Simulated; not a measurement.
# 1T-SiSSe under NbSi2P4, AA: dipole of the cell against applied field, fitted and tested on a withheld row

System: 1T-SiSSe under NbSi2P4, AA, 1 Se, 3 Si, 1 S, 4 P and 1 Nb in the cell. Cell as run: a = 3.445, b = 3.445, c = 33.308 Å, angles 90.0, 90.0, 120.0°, 10 atoms. From the study “Stack of 1T-SiSSe under NbSi2P4, unshifted in a perpendicular field”.

Method: plane-wave DFT, PBE-D3(BJ), built-in PAW; response to a field along the normal, atoms held. The program's warnings: xc potential rough in thin density. There is no gap over 0.03 eV, with or without the field. The first relaxation ran with spin and lost its moment, and the later runs have none; other magnetic states were not tried. Spin-orbit coupling is left out. The outer anions sit over the metal atoms, one of several polytypes of such layers and not the lowest for every compound.

Computed values, one withheld:

```
applied field (V/Å)  dipole of the cell (e·Å)
              -0.05                         ?
                  0                   -0.0193
               0.05                    0.0295
                0.1                    0.0783
                0.2                    0.1761
                0.3                    0.2741
```

**Question.** What dipole of the cell should the row at applied field = -0.05 V/Å hold? Fit a suitable law to the other rows.

**Law.** In a weak field the induced dipole is proportional to the field, so the points should lie on a straight line whose intercept is the permanent dipole. In symbols, p = c0 + c1 F, with dipole of the cell in e·Å.

**Fit.** Least squares on 5 rows: the means are 0.13 for F and 0.10774 for the value; the sums about the means are Sxx = 0.058 and Sxy = 0.056724. So c1 = Sxy/Sxx = 0.978 and c0 = 0.10774 − c1 × 0.13 = -0.0194.

```
applied field (V/Å)  computed       fit  computed − fit
                  0   -0.0193  -0.01940         0.00010
               0.05    0.0295   0.02950         0.00000
                0.1    0.0783   0.07840        -0.00010
                0.2    0.1761   0.17620        -0.00010
                0.3    0.2741   0.27400         0.00010
```

The slope, 0.978 e Å²/V, is the response of the cell; times 14.40 eV Å it is a polarisability volume α of 14.1 Å³. Over the cell's area of 10.28 Å², 4πα/A = 17.2 Å, which in a slab model is d (1 − 1/ε).

**Prediction.** At applied field = -0.05 V/Å the law predicts -0.06830 e·Å. The computed value is -0.0679 e·Å, 0.00040 above the prediction (0.6 % of it). The row lies beyond the fitted rows, so this is an extrapolation. The miss is 4.5 times the rms residual of the fit, 0.00009.

Wall times in the study that this comes from, which may hold more runs than are used here (PBE-D3(BJ), NbSi3P4SeS, 10 atoms, k-mesh 18×18×1, cutoff 420 eV), all on 8 threads of Intel Xeon Platinum 8581C at 2.30GHz (Emerald Rapids), shared host:

| run | runs | wall time |
| --- | --- | --- |
| SCF, bands and DOS | 2 | 21 s each |
| SCF and bands | 4 | 12 to 14 s each |

[Logs are printed without paths, hosts, clocks, repeated set-up lines and the standing remarks that a program may print on its own settings, such as how far it seeks lower states.]

[Hosts, paths, dates, database ids (printed as entryN), source tags and the programs' standing remarks are cut or masked in the printed files.]

[Maps of the electrostatic potential energy from the program leave out the sawtooth potential of an applied field or a dipole correction, so their vacuum need not be flat; planar profiles and work functions include it.]
